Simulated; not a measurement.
# Screening length and gate capacitance of an AA-stacked arsenene bilayer from the monolayer polarisability

## What is wanted

An undoped arsenene bilayer lies between two gates. A device model needs the capacitance between the gates and the equivalent oxide thickness (EOT), the thickness of SiO₂ that would give the same capacitance. The practical question is whether the response of one free monolayer is enough to supply both, so that each new stack need not be computed afresh.

The bilayer is a computed model structure with AA stacking, which is not the stacking of bulk grey arsenic. The gates are ideal charge planes, each set a chosen distance from the outermost atoms.

## Model

Let the gates carry charge densities $\pm\sigma$. With no free charge between them, the displacement $D=\sigma$ is the same at every height. Define $F_0=D/\varepsilon_0$, the field in the vacuum regions. Integrating $D=\varepsilon_0E+P$ from gate to gate gives

$$V=F_0d-\frac{1}{\varepsilon_0}\int P\,dz .$$

The integral of $P$ is the induced dipole per area, $p/A$. For small fields $p=\alpha F_0$, so a sheet lowers the voltage by $F_0\ell$, with

$$\ell=\frac{\alpha}{\varepsilon_0A}.$$

A uniform slab of thickness $t_s$ and permittivity $\varepsilon$ would have $\ell=t_s(1-1/\varepsilon)$. For an atomic sheet $t_s$ and $\varepsilon$ are ambiguous apart, whereas $\ell$ needs no choice of thickness.

The main approximation is additivity. A uniformly polarised sheet makes no field outside itself, so each layer responds to the same $F_0$ and the layers act as capacitors in series:

$$V=F_0\left(d-\sum_i\ell_i\right),\qquad \frac{C}{A}=\frac{\varepsilon_0}{d-\sum_i\ell_i}.$$

This neglects changes in a sheet's response caused by electronic overlap with its neighbour.

| quantity | symbol | value | unit | origin |
| --- | --- | --- | --- | --- |
| dipole of a cell per unit field along the normal, free arsenene monolayer, atoms held, small fields | $\alpha_a$ | 0.2451 | e Å²/V | computed [1] |
| area of its cell | $A_a$ | 11.04 | Å² | computed [1] |
| distance between the outermost atomic planes of the stack | $t$ | 5.781 | Å | computed [1] |
| area of the stack's cell | $A_s$ | 11.10 | Å² | computed [1] |
| distance between the mid-planes of neighbouring sheets | $d_{12}$ | 4.386 | Å | computed [2] |
| gap of the stack along its band path | $E_g$ | 0.7117 | eV | computed [2] |
| distance from the outermost atoms to each gate's charge plane | $g$ | 5 | Å | chosen condition |
| relative permittivity of SiO₂ in the definition of the equivalent oxide thickness | $\varepsilon_{ox}$ | 3.9 | – | convention |

[1] Computed: unnamed code, plane-wave DFT, PBE-D3(BJ), built-in PAW; response to a field along the normal, atoms held.

[2] Computed: unnamed code, plane-wave DFT, PBE-D3(BJ), built-in PAW.

Constants: $\varepsilon_0$ = 8.8542×10⁻¹² F/m; $e$ = 1.6022×10⁻¹⁹ C.

## Working

The polarisability is in e Å²/V, so the vacuum permittivity is first put into matching units:

$$\tilde\varepsilon_0=\frac{8.8542\times10^{-12}}{1.6022\times10^{-19}}\times10^{-10}=0.005526\ \mathrm{e/(V\,Å)}.$$

The monolayer then has

$$\ell_a=\frac{\alpha_a}{\tilde\varepsilon_0A_a}=\frac{0.2451}{0.005526\times11.04}=4.018\ \text{Å},$$

and the two sheets together

$$\ell=2\times4.018=8.036\ \text{Å}.$$

This exceeds the distance $t=5.781$ Å between the outermost atomic planes. Putting that distance into the slab formula would require a negative permittivity. The polarisable electron cloud extends beyond the nuclei, so the atomic planes do not mark the dielectric's edges.

The gate separation and the vacuum-equivalent thickness are

$$d=t+2g=5.781+2\times5=15.78\ \text{Å},$$

$$d_v=d-\ell=15.78-8.036=7.744\ \text{Å}.$$

With 1 F/m² = 100 µF/cm², the capacitance is

$$\frac{C}{A}=\frac{8.8542\times10^{-12}}{7.744\times10^{-10}}\times100=1.143\ \mathrm{µF/cm^2}.$$

Equating this to $\varepsilon_{ox}\varepsilon_0/\mathrm{EOT}$, and using 10 Å = 1 nm, gives

$$\mathrm{EOT}=\varepsilon_{ox}d_v=\frac{3.9\times7.744}{10}=3.02\ \mathrm{nm}.$$

The effective permittivity of the whole space is

$$\varepsilon_{eff}=\frac{d}{d_v}=\frac{15.78}{7.744}=2.04.$$

It includes the clearances and is not a material constant of arsenene.

The stack's cell is slightly larger than the monolayer's. Keeping the dipole per cell but spreading it over the stack's area gives

$$\ell'=\frac{2\times0.2451}{0.005526\times11.10}=7.992\ \text{Å}.$$

## Check against the whole stack

| quantity | by hand | reference | unit | hand value less reference |
| --- | --- | --- | --- | --- |
| screening length; reference: the whole stack in a field, dipole per area over ε₀ times the field | 8.036 | 8.004 (a) | Å | +0.032 (+0.4 %) |
| screening length with the stack's cell area | 7.992 | 8.004 (a) | Å | −0.012 (−0.1 %) |
| capacitance per area; reference: the same gates with the stack's own screening length | 1.143 | 1.139 (a) | µF/cm² | +0.0040 (+0.4 %) |

(a) Full calculation, as in [1].

The reference is a density-functional calculation (PBE-D3(BJ)) of the complete free bilayer in a uniform field, with the atoms held. The two choices of cell area bracket it and differ from each other by 0.044 Å, more than either differs from the reference. At that resolution the estimate and the full calculation agree.

Additivity is therefore sound for this bilayer's normal response. This does not make the sheets electronically independent: in the full calculations the gap falls to about half its monolayer value on stacking. The capacitance comparison uses the same ideal gates on both sides, so it tests only $\ell$ again.

## Answer and its doubt

For this bilayer the monolayer's response suffices, and the stack's response need not be computed. The capacitance and EOT also need the stack's thickness, taken here from the relaxed bilayer. The screening length is 8.0 Å and, for the chosen clearances, the capacitance is 1.14 µF/cm² and the EOT 3.0 nm.

The largest doubt is the position of the gates. Since $\delta C/C=-2\,\delta g/d_v$, moving both charge planes outward by 0.5 Å lowers the capacitance by roughly an eighth. The two clearances total 10 Å, more than $d_v$ itself, so the EOT describes this gate arrangement and not the bilayer alone.

The functional probably matters less. PBE commonly overestimates electronic polarisabilities. Because $\ell$ and $d_v$ are nearly equal, an excess of a few per cent in $\ell$ would make the capacitance too high by about the same percentage. The monolayer and bilayer calculations share this error, so their agreement does not remove it.

Holding the atoms fixed should cost little. In the free monolayer, inversion exchanges the two arsenic atoms, so their effective charges are equal; they must also sum to zero, so both vanish. There is then no linear ionic response. Stacking makes inner and outer atoms inequivalent and permits one, but in an elemental sheet it is expected to be small.

A better device value needs a calculation with the actual gate or spacer surfaces, locating the induced charge and any charge transfer at contact. A hybrid-functional polarisability would test the PBE value. Experimentally, capacitance measured for several spacer thicknesses would separate the spacer's contribution from the fixed remainder.

## Range of validity

- **Doping and temperature:** The formula requires few free carriers. The computed stack gap of 0.71 eV is far above the thermal energy at room temperature, and PBE usually underestimates gaps. With doping or strong heating, carrier screening and quantum capacitance take over.
- **Bias:** The response must remain linear, and the gate Fermi levels must stay clear of the band edges. Beyond that, the gates fill the sheets with charge. Tunnelling through clearances this thin can cause leakage even earlier.
- **Size:** The gates must be much wider than their separation; otherwise fringing fields contribute. Thick arsenic stacks become semimetallic, and metallic screening replaces the sum of insulating layers.
- **Coupling:** Compression that creates stronger interlayer bonds, or direct contact with a metal, changes the sheets' response. The combined structure must then be computed as a whole.

Measured cost of this study's runs, whether or not they are used above (PBE-D3(BJ), As, cutoff 420 eV), on shared hosts:

| run | atoms | k-mesh | hardware | runs | wall time |
| --- | --- | --- | --- | --- | --- |
| SCF, bands and DOS | 4 | 18×18×1 | 4 threads of Arm Neoverse V2 | 2 | 23 s each |
| SCF and bands | 4 | 18×18×1 | 4 threads of Arm Neoverse V2 | 4 | 14 to 15 s each |
| relaxation of atoms | 4 | 12×12×1 | 4 threads of Arm Neoverse V2 | 2 | 5.1 s each |
| SCF, bands and DOS | 2 | 18×18×1 | 2 threads of Intel Xeon 6975P-C (Granite Rapids) | 1 | 6.2 s |
| SCF and bands | 2 | 18×18×1 | 2 threads of Intel Xeon 6975P-C (Granite Rapids) | 2 | 6.1 to 6.3 s each |
